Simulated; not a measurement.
Ga2S3 (alpha (ferroelectric) quintuple layer): band gap by G0W0 on HSE06. The cell holds 5 atoms: 3 S and 2 Ga. Its edges and angles: a = 3.646 Å, b = 3.646 Å, c = 35.100 Å, α = 90.0°, β = 90.0°, γ = 120.0°. Vacuum lies along c. The calculation used G0W0 on HSE06, plane waves, PAW; PAW set soft_1 (and 1 further level or step), with cutoff 420 eV, 6×6×1 k-mesh, PAW set soft 1, empty bands 223, screening cutoff 39 eV, screening contour deformation, QP bands (v2, c2) in one of its runs. The HSE06 gap is 2.60 eV, indirect and the G0W0 gap on the mesh is 3.47 eV, from k = (0.000, 0.167, 0.000) to k = Γ. The GW settings are 6×6×1 mesh, 223 empty bands, screening to 39 eV, PAW set soft_1 files. The known limits are not at the basis limit; coarse mesh for a sheet; no spin-orbit coupling. It took 2 runs, 7.2 min in all on 4 threads of Arm Neoverse V2, shared host (the runs of this entry). G0W0 changes the gap by +0.87 eV, from 2.60 eV to 3.47 eV on the mesh: the valence edge shifts by +0.04 eV and the conduction edge by +0.90 eV on the run's own scale; in a sheet such absolute shifts are far from their band limit. Z is 0.79 and 0.82 at the edges, as usual for well-defined quasiparticles. In doubt: masses and optical values from hybrid runs of this build are listed as unsure (in some of the runs), which bears on the screening that GW takes from such a start. Values taken over the cell's volume include its vacuum. The program's warnings: metallic iterate. The structure was relaxed with PBE. Limits: coarse mesh for a sheet; no spin-orbit coupling. Bands and cutoff are finite, so the gap is not at the basis limit. The miss can reach some tenths of an eV and take either sign; the mesh is an error of its own. Mesh or cutoff lie under what a gap needs, so these runs test behaviour and cost; their gaps are not to be quoted. The mesh in the plane is coarse for a sheet; gap and any exciton binding can still move on denser ones.

[Runs of the session that timed out or met a known fault of the program may be left out.]

[Cells called generated may have been cut or substituted from an entry of the Crystallography Open Database or the Materials Project.]

[Hosts, paths, dates, database ids (printed as entryN), source tags and the programs' standing remarks are cut or masked in the printed files.]
